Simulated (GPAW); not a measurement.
```
! title: BN in line between two Ti chains: transmission at several levels
! method: GPAW LCAO, PAW setups; Landauer transmission from Green's functions with principal layers (ASE), zero bias (and 1 further level or step)
! program: GPAW 26.7.0
! settings of one run: DZP basis, PBE, grid spacing 0.18 Å, smearing width 0.1 eV, energies (-3, 3, 0.075) eV, broadening 0.0001 eV, 1×1×3 SCF mesh, 10 k-points along the leads, period 11.5 Å, temperature 300 K, bias (0.1, 0.2, 0.5, 1, 1.5, 2) V
! cost: 6 runs, 51 min in all on 1 thread of Arm Neoverse N1, shared host (the runs of this entry)
! notes: The geometry was built from estimated bond lengths and not relaxed, so the numbers describe this model structure. The run had no spin polarisation, so a magnetic state, which chains and small molecules with open shells often have, wasn’t tested. The currents use the zero-bias T(E) throughout, which holds only while the bias is small against the distance to the nearest feature.
! conductance: 1.51 G₀
! transmission at the Fermi level, mean of the spins: 1.52
CELL_PARAMETERS angstrom
9.00000 0.00000 0.00000
0.00000 9.00000 0.00000
0.00000 0.00000 34.73500
ATOMIC_POSITIONS crystal
Ti 0.50000 0.50000 0.03311
Ti 0.50000 0.50000 0.09932
Ti 0.50000 0.50000 0.16554
Ti 0.50000 0.50000 0.23175
Ti 0.50000 0.50000 0.29797
Ti 0.50000 0.50000 0.36419
Ti 0.50000 0.50000 0.43040
B 0.50000 0.50000 0.48453
N 0.50000 0.50000 0.52138
Ti 0.50000 0.50000 0.56960
Ti 0.50000 0.50000 0.63581
Ti 0.50000 0.50000 0.70203
Ti 0.50000 0.50000 0.76825
Ti 0.50000 0.50000 0.83446
Ti 0.50000 0.50000 0.90068
Ti 0.50000 0.50000 0.96689
```

[Logs are printed without paths, hosts, clocks, repeated set-up lines and the standing remarks that a program may print on its own settings, such as how far it seeks lower states.]

[Hosts, paths, dates, database ids (printed as entryN), source tags and the programs' standing remarks are cut or masked in the printed files.]
